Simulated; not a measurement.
# Scatterers in a linear C chain, part 2 of 4

Which defect blocks the current most, and in which spin?

DFT RPBE, plane waves, PAW; relaxation of a chain's period (the session's first sound run).

So far. Step 2 (The relaxed wire): The cell's length comes to 1.287 Å with no moment.

### Step 3. The perfect wire

This step: DFT RPBE, plane waves, PAW; channels and complex bands of a perfect chain.

At the relaxed period the Bloch states of the perfect chain are found at each energy: those that move forward count the open channels, and those that decay describe how a disturbance dies away inside the wire itself. An energy step of 0.035 eV is under the 0.039 eV that the program asks for its thermal average at 300 K.

The input, input.yaml:

```yaml
crystal:
  lattice:
    - [7.5, 0.0, 0.0]
    - [0.0, 7.5, 0.0]
    - [0.0, 0.0, 1.2867277131]
  atoms:
    - { symbol: C, position: [0.5, 0.5, 0.0] }
kpoints:
  mp_grid: { grid: [1, 1, 63] }
scf:
  occupations: { method: fermi_dirac, width: 0.05 }
hamiltonian:
  xc: rpbe
output:
  transmission:
    e_range: [-2, 2]
    de: 0.035
    kmesh: [1, 1]
    reduced_basis: true
    leads: [[0, 0]]
```

The run is started by

```sh
$ dft run input.yaml --threads 4 --pin off --max-ram 8192MiB --backend cpu --events-out ev --progress --plain --runs-dir out
```

Numbers of over 12 decimals in the logs are rounded to 6 here.

The program printed:

```text
[...]
Crystal: 1 atoms, lattice volume = 72.378 Å³
Basis set: ecut = 420 eV, 1405 PW (Γ)
Bands: 6, of which v1, the nominal top of the filled ones, is band 2 counted from 1 (1 counted from 0)
Symmetry: 16 space group operations
[...]
k-points: 32 of 63
[...]
SCF iter   1: F=—  HF=-251.361700 eV  |F-HF|=—  |Δ(HF+E_count)|=         —  Δρ=2.56e-3  dr2=1.70e-3  ethr=1.77e-3  ⟨swp⟩=5.5  Hψ=1633  notcnv=0
[...]
SCF iter   6: F=-251.361294 eV  HF=-251.361294 eV  |F-HF|=6.08e-11  |Δ(HF+E_count)|=   4.36e-9  Δρ=1.54e-7  dr2=7.79e-12  ethr=4.85e-11  ⟨swp⟩=2.8  Hψ=763  notcnv=0
SCF 1 converged in 6 iterations: F = -251.361294 eV  dr2 = 7.79e-12
[...]
transmission: 2 of 12 steps passed
transmission: 4 of 12 steps passed
[...]
transmission: 12 of 12 steps passed
SCF converged after 6 iterations
Free energy (F): -251.361294 eV
[...]
Internal energy: -251.357723 eV  (E = F + TS)
E sigma→0 (E₀):  -251.359508 eV
Entropy (-TS):   -0.003571 eV (-3.571 meV/atom)
Fermi energy:    -3.622395 eV
[...]
--- Band table (eV; the first three rows and the last of 32) ---
[...]
--- Transmission ---
  basis      : 497 plane waves across, 2 finite elements along
  points     : 1, standing for a mesh of 1 x 1
  filling    : by the input's occupations and mesh, since the crystals that have channels conduct as metals do. If one of these is a semiconductor, that mesh has misplaced its level
  energies   : 115 from -2.000000 to 1.990000 eV about the Fermi level, 0.035000 eV apart; the leads are filled to 0.000000 eV, and channels, transmission and decay are at -0.005000 eV
  crystal 0  : C1, at the sites [0, 0], period 1.2867 Å: whole cells are its period
    offset         : up to 0.0000 Å between an atom of the period and one for which it stands
    filled         : 111.2 meV over the level at which it is neutral
    channels       : 2.000000e0 a spin
    conductance    : 2.7549e14 S/m² at 300 K; may be off by some 0.0 % by where its bands' edges are placed, 0.0 % from the distance to neutral
```

Wall time 3.5 s (4 threads of AMD EPYC 7B13 (Zen 3), shared host); peak memory 0.4 GiB.

This step gave:

| Property | Result |
| --- | --- |
| energy at zero smearing | -251.3595 eV |
| channels at the energy nearest the Fermi level, one spin | 2 |
| conductance of the lead as this run defines it | 2.000 G₀ |
| band gap | 0 eV |

The open channels of the lead, one spin stays at 2 for energy from -2 to 1.99 eV.

The slowest values at each energy, most degenerate partners merged, listed up to 1.5 1/Å. The Im kz of the slowest decaying states by energy, zero at the Fermi level:

```
energy (eV)  decay 1 (Å⁻¹)  decay 2 (Å⁻¹)  decay 3 (Å⁻¹)  decay 4 (Å⁻¹)
     -2.000          0.842           1.25           1.45           1.50
     -1.790          0.844           1.23           1.43           1.48
     -1.615          0.844           1.21           1.42           1.46
     -1.405          0.845           1.19           1.40           1.44
     -1.195          0.845           1.16           1.38           1.42
     -0.985          0.845           1.14           1.36           1.40
     -0.810          0.844           1.12           1.34           1.39
     -0.600          0.843           1.09           1.32           1.37
     -0.390          0.841           1.06           1.30           1.35
     -0.215          0.840           1.04           1.28           1.33
     -0.005          0.837           1.01           1.26           1.31
      0.205          0.834          0.986           1.24           1.29
      0.415          0.831          0.957           1.21           1.27
      0.590          0.828          0.932           1.19           1.25
      0.800          0.823          0.901           1.17           1.23
      1.010          0.819          0.869           1.15           1.20
      1.185          0.815          0.841           1.13           1.18
      1.395          0.807          0.809           1.10           1.16
      1.605          0.771          0.803           1.08           1.14
      1.815          0.733          0.797           1.05           1.11
```

By hand: the program gives 2.7549 × 10^14 S/m² over the cell's cross-section of 56.25 Å² = 5.625 × 10^-19 m², so one cell conducts 1.550 × 10^-4 S. Divided by G0 = 2e²/h = 7.748 × 10^-5 S this is 2.00 G0, a resistance of 6.45 kΩ.

At the computed energy nearest the Fermi level there are 2 channels a spin, and the thermal average gives 2.00 G₀.

### Step 4. Relaxation of the scattering region, 16 atoms, defect one C replaced by Cs

This step: DFT RPBE, plane waves, PAW; relaxation of a junction in a chain, ends held.

System of this step: linear C chain, one C replaced by Cs. The cell holds 16 atoms: 15 C and 1 Cs. Cell: a = 7.500 Å, b = 7.500 Å, c = 23.612 Å, α = 90.0°, β = 90.0°, γ = 90.0°. Regions: held atoms, 7 atoms (7 C); free atoms, 9 atoms (8 C and 1 Cs). Vacuum lies along a and b. The structure's axis is c.

9 atoms at the defect are free to relax, while 7 stay where the perfect chain has them, so that the ends still repeat as a lead.

The input, input.yaml:

```yaml
crystal:
  lattice:
    - [7.5, 0.0, 0.0]
    - [0.0, 7.5, 0.0]
    - [0.0, 0.0, 23.6116434099]
  atoms:
    - { symbol: C, position: [0.5, 0.5, 0.0] }
    - { symbol: C, position: [0.5, 0.5, 0.054495475] }
    - { symbol: C, position: [0.5, 0.5, 0.108990949] }
    - { symbol: C, position: [0.5, 0.5, 0.163486424] }
    - { symbol: C, position: [0.5, 0.5, 0.217981898] }
    - { symbol: C, position: [0.5, 0.5, 0.272477373] }
    - { symbol: C, position: [0.5, 0.5, 0.326972847] }
    - { symbol: C, position: [0.5, 0.5, 0.381468322] }
    - { symbol: Cs, position: [0.5, 0.5, 0.5] }
    - { symbol: C, position: [0.5, 0.5, 0.618531678] }
    - { symbol: C, position: [0.5, 0.5, 0.673027153] }
    - { symbol: C, position: [0.5, 0.5, 0.727522627] }
    - { symbol: C, position: [0.5, 0.5, 0.782018102] }
    - { symbol: C, position: [0.5, 0.5, 0.836513576] }
    - { symbol: C, position: [0.5, 0.5, 0.891009051] }
    - { symbol: C, position: [0.5, 0.5, 0.945504525] }
kpoints:
  mp_grid: { grid: [1, 1, 3] }
scf:
  occupations: { method: fermi_dirac, width: 0.05 }
hamiltonian:
  xc: rpbe
relax:
  constraints: [{ sites: [0, 1, 2, 3, 13, 14, 15] }]
  f_tol: 0.03
  max_steps: 40
```

The program printed:

```text
[...]
Crystal: 16 atoms, lattice volume = 1328.155 Å³
Basis set: ecut = 420 eV, 25927 PW (Γ), exchange–correlation on 108×108×320 points (8 copies of the dense FFT grid, shifted against one another)
Bands: 51, of which v1, the nominal top of the filled ones, is band 35 counted from 1 (34 counted from 0)
Symmetry: 16 space group operations
[...]
k-points: 2 of 3
[...]
SCF iter   1: F=—  HF=-9448.273313 eV  |F-HF|=—  |Δ(HF+E_count)|=         —  Δρ=4.45e-3  dr2=4.72e-1  ethr=1.77e-3  ⟨swp⟩=14.0  Hψ=707  notcnv=0  defer=5
[...]
SCF iter   8: F=-9448.229992 eV  HF=-9448.229999 eV  |F-HF|=6.81e-6  |Δ(HF+E_count)|=   8.15e-5  Δρ=3.01e-5  dr2=1.71e-5  ethr=3.26e-8  ⟨swp⟩=3.0  Hψ=412  notcnv=0
SCF 1 converged in 8 iterations: F = -9448.229992 eV  dr2 = 1.71e-5
[...]
relax step   1: F+E_penalty+E_count = -9448.22999224 eV  Δ(F+E_penalty+E_count) = +0.000e0 eV  max|allowed force component| = 3.013e0 eV/Å  Δτ_max = 0.0000 Å  (8 SCF iters, dr2 threshold 2.25e-5 eV, accepted)
[...]
SCF iter   8: F=-9448.351359 eV  HF=-9448.351359 eV  |F-HF|=2.78e-7  |Δ(HF+E_count)|=   2.75e-5  Δρ=2.79e-5  dr2=1.09e-5  ethr=1.45e-7  ⟨swp⟩=3.0  Hψ=400  notcnv=0
SCF 2 converged in 8 iterations: F = -9448.351359 eV  dr2 = 1.09e-5
relax step   2: F+E_penalty+E_count = -9448.35135920 eV  Δ(F+E_penalty+E_count) = -1.214e-1 eV  max|allowed force component| = 8.523e-1 eV/Å  Δτ_max = 0.0418 Å  (8 SCF iters, dr2 threshold 1.00e-4 eV, accepted)
SCF iter   1: F=—  HF=-9448.367230 eV  |F-HF|=—  |Δ(HF+E_count)|=         —  Δρ=1.11e-3  dr2=3.75e-2  ethr=5.59e-5  ⟨swp⟩=2.0  Hψ=208  notcnv=0  defer=19
[...]
SCF iter   6: F=-9448.361185 eV  HF=-9448.361182 eV  |F-HF|=3.48e-6  |Δ(HF+E_count)|=   2.77e-5  Δρ=5.07e-5  dr2=3.56e-5  ethr=6.58e-8  ⟨swp⟩=3.5  Hψ=383  notcnv=0
SCF 3 converged in 6 iterations: F = -9448.361185 eV  dr2 = 3.56e-5
relax step   3: F+E_penalty+E_count = -9448.36118499 eV  Δ(F+E_penalty+E_count) = -9.826e-3 eV  max|allowed force component| = 1.947e-2 eV/Å  Δτ_max = 0.0080 Å  (6 SCF iters, dr2 threshold 4.54e-5 eV, accepted)
[...]
SCF iter   7: F=-9448.361201 eV  HF=-9448.361201 eV  |F-HF|=1.08e-9  |Δ(HF+E_count)|=   1.12e-9  Δρ=1.19e-6  dr2=1.94e-8  ethr=1.45e-10  ⟨swp⟩=4.0  Hψ=308  notcnv=0
SCF 4 converged in 7 iterations: F = -9448.361201 eV  dr2 = 1.94e-8
relax step   4: F+E_penalty+E_count = -9448.36120129 eV  Δ(F+E_penalty+E_count) = -1.630e-5 eV  max|allowed force component| = 1.942e-2 eV/Å  Δτ_max = 0.0000 Å  (7 SCF iters, accepted)
SCF converged after 7 iterations
Free energy (F): -9448.361201 eV
[...]
Internal energy: -9448.249471 eV  (E = F + TS)
E sigma→0 (E₀):  -9448.305336 eV
Entropy (-TS):   -0.111730 eV (-6.983 meV/atom)
Fermi energy:    -3.169385 eV
[...]
--- Forces (eV/Å), atoms counted from 1 ---
  atom   1  C     -0.00000000    -0.00000000     0.00000000
  atom   2  C      0.00000000     0.00000000    -0.44000699
  atom   3  C      0.00000000     0.00000000     0.93626442
  atom   4  C      0.00000000     0.00000000    -1.73072180
  atom   5  C      0.00000000     0.00000000     0.01942076
  atom   6  C      0.00000000     0.00000000     0.01053173
  atom   7  C      0.00000000     0.00000000    -0.00039481
  atom   8  C      0.00000000     0.00000000     0.01208860
  atom   9  Cs     0.00000000     0.00000000     0.00000000
  atom  10  C      0.00000000     0.00000000    -0.01208860
  atom  11  C      0.00000000     0.00000000     0.00039481
  atom  12  C      0.00000000     0.00000000    -0.01053173
  atom  13  C      0.00000000     0.00000000    -0.01942076
  atom  14  C      0.00000000     0.00000000     1.73072180
  atom  15  C      0.00000000     0.00000000    -0.93626442
  atom  16  C      0.00000000     0.00000000     0.44000699
  max |Σ_I F_I| component: 2.22e-16 eV/Å
--- Relaxed structure (4 steps of the walk, 4 accepted, 0 SCFs on fresh bases) ---
  F+E_penalty+E_count = -9448.36120129 eV   max|allowed force component| = 1.942e-2 eV/Å
  atoms:
    - { symbol: C, position: [0.5, 0.5, 0.0] }
    - { symbol: C, position: [0.5, 0.5, 0.054495] }
    - { symbol: C, position: [0.5, 0.5, 0.108991] }
    - { symbol: C, position: [0.5, 0.5, 0.163486424] }
    - { symbol: C, position: [0.5, 0.5, 0.217918] }
    - { symbol: C, position: [0.5, 0.5, 0.271057] }
    - { symbol: C, position: [0.5, 0.5, 0.326354] }
    - { symbol: C, position: [0.5, 0.5, 0.379805] }
    - { symbol: Cs, position: [0.5, 0.5, 0.500000] }
    - { symbol: C, position: [0.5, 0.5, 0.620195] }
    - { symbol: C, position: [0.5, 0.5, 0.673646] }
    - { symbol: C, position: [0.5, 0.5, 0.728943] }
    - { symbol: C, position: [0.5, 0.5, 0.782082] }
    - { symbol: C, position: [0.5, 0.5, 0.836513576] }
    - { symbol: C, position: [0.5, 0.5, 0.891009] }
    - { symbol: C, position: [0.5, 0.5, 0.945505] }
```

Run time: 14 s. Hardware: 4 threads; peak memory 1.4 GiB.

Step by step:

```
step  energy less that of the first step (eV)  largest force component (eV/Å)
   1                                   0.0000                          3.0129
   2                                  -0.1214                          0.8523
   3                                  -0.1312                          0.0195
   4                                  -0.1312                          0.0194
```

Forces are held to the 16 operations that the run works with; a distortion that breaks them can't arise in this run.

The atoms that moved most (Å):

```
atom     dx     dy      dz  length
  C8  0.000  0.000  -0.039   0.039
 C10  0.000  0.000   0.039   0.039
  C6  0.000  0.000  -0.034   0.034
 C12  0.000  0.000   0.034   0.034
  C7  0.000  0.000  -0.015   0.015
 C11  0.000  0.000   0.015   0.015
```

This step gave:

- energy at zero smearing: -9448.3053 eV

The largest force component on a free atom ends at 0.019 eV/Å, under the limit of 0.03. Cs ends nearest to C at 2.84 Å and C at 2.84 Å.

### Step 5. The open system, 16 atoms, defect one C replaced by Cs

This step: DFT RPBE, plane waves, PAW; transmission of a junction in a chain.

The cell is now read as a scatterer between two semi-infinite leads, named by two sites one period apart. The scattering states in its self-consistent potential are matched to the leads' states at each energy. One point across is taken, as for a wire in vacuum.

The input, input.yaml:

```yaml
crystal:
  lattice:
    - [7.5, 0.0, 0.0]
    - [0.0, 7.5, 0.0]
    - [0.0, 0.0, 23.6116434099]
  atoms:
    - { symbol: C, position: [0.5, 0.5, 0.0] }
    - { symbol: C, position: [0.5, 0.5, 0.054495475] }
    - { symbol: C, position: [0.5, 0.5, 0.108990949] }
    - { symbol: C, position: [0.5, 0.5, 0.163486424] }
    - { symbol: C, position: [0.5, 0.5, 0.2179176924] }
    - { symbol: C, position: [0.5, 0.5, 0.2710567648] }
    - { symbol: C, position: [0.5, 0.5, 0.3263541807] }
    - { symbol: C, position: [0.5, 0.5, 0.3798051995] }
    - { symbol: Cs, position: [0.5, 0.5, 0.5] }
    - { symbol: C, position: [0.5, 0.5, 0.6201948005] }
    - { symbol: C, position: [0.5, 0.5, 0.6736458193] }
    - { symbol: C, position: [0.5, 0.5, 0.7289432352] }
    - { symbol: C, position: [0.5, 0.5, 0.7820823076] }
    - { symbol: C, position: [0.5, 0.5, 0.836513576] }
    - { symbol: C, position: [0.5, 0.5, 0.891009051] }
    - { symbol: C, position: [0.5, 0.5, 0.945504525] }
kpoints:
  mp_grid: { grid: [1, 1, 6] }
scf:
  occupations: { method: fermi_dirac, width: 0.05 }
hamiltonian:
  xc: rpbe
output:
  transmission:
    e_range: [-2, 2]
    de: 0.035
    kmesh: [1, 1]
    reduced_basis: true
    leads: [[15, 0]]
  dos: { projected: true, e_range: [-4, 3] }
  write_potential: true
  write_density: true
  volumetric_format: npy
```

The program printed:

```text
[...]
Crystal: 16 atoms, lattice volume = 1328.155 Å³
Basis set: ecut = 420 eV, 25927 PW (Γ)
Bands: 51, of which v1, the nominal top of the filled ones, is band 35 counted from 1 (34 counted from 0)
Symmetry: 16 space group operations
[...]
k-points: 4 of 6
[...]
SCF iter   1: F=—  HF=-9448.402362 eV  |F-HF|=—  |Δ(HF+E_count)|=         —  Δρ=4.38e-3  dr2=4.51e-1  ethr=1.77e-3  ⟨swp⟩=13.2  Hψ=1354  notcnv=0  defer=13
[...]
SCF iter  13: F=-9448.361016 eV  HF=-9448.361016 eV  |F-HF|=1.09e-8  |Δ(HF+E_count)|=   1.42e-9  Δρ=1.61e-6  dr2=4.23e-8  ethr=1.45e-10  ⟨swp⟩=18.0  Hψ=1173  notcnv=0
SCF 1 converged in 13 iterations: F = -9448.361016 eV  dr2 = 4.23e-8
[...]
transmission: 30 of 180 steps passed
transmission: 60 of 180 steps passed
[...]
transmission: 180 of 180 steps passed
WARN: The output density's exchange-correlation potential varies sharply where the density is thin. Do not read a vacuum level from v_tot or v_xc, or from such a field of the output density. On a cell that repeats whose density bears no net charge and no dipole along the vacuum's axis use v_es (v_loc + v_h of the components); under efield.dipole_correction with no amplitude use v_es + v_field, which holds any externa [...]
SCF converged after 13 iterations
Free energy (F): -9448.361016 eV
[...]
Internal energy: -9448.249256 eV  (E = F + TS)
E sigma→0 (E₀):  -9448.305136 eV
Entropy (-TS):   -0.111760 eV (-6.985 meV/atom)
Fermi energy:    -3.169344 eV
[...]
--- Band table (eV) ---
  k-point 0: bands = [... 31 lower, -4.7018, -4.2700, -4.2700, -3.1277, -3.1277, -1.6155, -1.6155, -0.5323, ... 12 higher]
  k-point 1: bands = [... 31 lower, -4.7018, -4.2747, -4.2747, -3.1209, -3.1209, -1.6280, -1.6280, -0.5323, ... 12 higher]
  k-point 2: bands = [... 31 lower, -4.7018, -4.2840, -4.2840, -3.1071, -3.1071, -1.6526, -1.6526, -0.5323, ... 12 higher]
  k-point 3: bands = [... 31 lower, -4.7018, -4.2886, -4.2886, -3.1001, -3.1001, -1.6647, -1.6647, -0.5323, ... 12 higher]
--- Transmission ---
  basis      : 497 plane waves across, 30 finite elements along
  points     : 1, standing for a mesh of 1 x 1
[...]
crystal 0  : C1, at the sites [15, 0], period 1.2867 Å, over 11.58 Å; its Hamiltonian steps by up to 31.5 meV: too much for a lead, lay more layers or, if its atoms are ordered, name the step of that order
[...]
filled         : 222.4 meV over the level at which it is neutral
    channels       : 2.000000e0 a spin
[...]
junction   : crystal 0 to crystal 0, 0.11 to 22.44 Å
    transmission   : 2.161401e-3 a spin
    error estimate : 4.243880e-7 a spin from the reduction of the transverse basis, at the most 1.171541e-6 at 1.955000 eV
    conductance    : 2.9806e11 S/m² at 300 K (2.9809e11 on every other energy)
    error estimate : 0.0 % from the energy spacing and 0.0 % from band edges of the leads and from resonances (wavevectors taken as independent; lower de), 0.0 % from the reduction of the transverse basis, 1.2 % from the steps of its leads' Hamiltonians or their offsets (lay more layers), 4.0 % from the distance to neutral
    resistance     : 3.3514e0 Ω µm² beyond half of each lead's own
```

Elapsed: 23 s, on 4 threads; peak memory 2 GiB; 79 s of CPU time.

This step gave:

- energy at zero smearing: -9448.3051 eV
- transmission at the energy nearest the Fermi level, one spin: 0.002161
- step of the lead's Hamiltonian: 31.5 meV
- conductance of the junction: 0.002164 G₀

The transmission, one spin by energy, zero at the Fermi level:

```
energy (eV)  transmission, one spin
     -2.000                  7.1e-4
     -1.790                  8.6e-4
     -1.615                  1.0e-3
     -1.405                 0.00119
     -1.195                 0.00139
     -0.985                 0.00160
     -0.810                 0.00175
     -0.600                 0.00189
     -0.390                 0.00201
     -0.215                 0.00208
     -0.005                 0.00216
      0.205                 0.00226
      0.415                 0.00239
      0.590                 0.00255
      0.800                 0.00281
      1.010                 0.00318
      1.185                 0.00360
      1.395                 0.00429
      1.605                 0.00523
      1.815                 0.00652
```

The open channels of the lead, one spin stays at 2 for energy from -2 to 1.99 eV.

Projected DOS an atom over height of the atomic layer and energy from the Fermi level. Layers: C C C C C C C C Cs C C C C C C C (hydrogen named only where alone); broadened by a Gaussian of 0.15 eV, since few k-points sample the long cell.

Ten even steps from '0' (0.00 states/eV) to '9' (2.03 states/eV), each cell a mean:
```
3021120303021120
0000000000000000
0000000000000000
0000000000000000
0101000101000101
0505040505040505
0202020303020202
0000000000000000
0000000000000000
1010101202101010
5040322606223040
1010101818101010
0000000818000000
0100101202101001
0411405404504114
0100101606101001
0000000919000000
3003013303310300
4114015202510411
0000000000000000
0110011000110011
0472066101660274
```
Columns: height of the atomic layer (Å) from 0 to 22.3 (not evenly spaced); rows upwards: energy from the Fermi level (eV) from -3.98 to 1.47.

By hand: the program gives 2.9806 × 10^11 S/m² over the cell's cross-section of 56.25 Å² = 5.625 × 10^-19 m², so one cell conducts 1.677 × 10^-7 S. Divided by G0 = 2e²/h = 7.748 × 10^-5 S this is 0.00216 G0, a resistance of 5964 kΩ.

The conductance is 0.00216 G₀, with 2 channels a spin open in the lead. The lead's Hamiltonian steps by 31.5 meV, which the program calls too much for a lead.

(Continued in part 3 of 4.)

[Logs are printed without paths, hosts, clocks, repeated set-up lines and the standing remarks that a program may print on its own settings, such as how far it seeks lower states.]

[Hosts, paths, dates, database ids (printed as entryN), source tags and the programs' standing remarks are cut or masked in the printed files.]
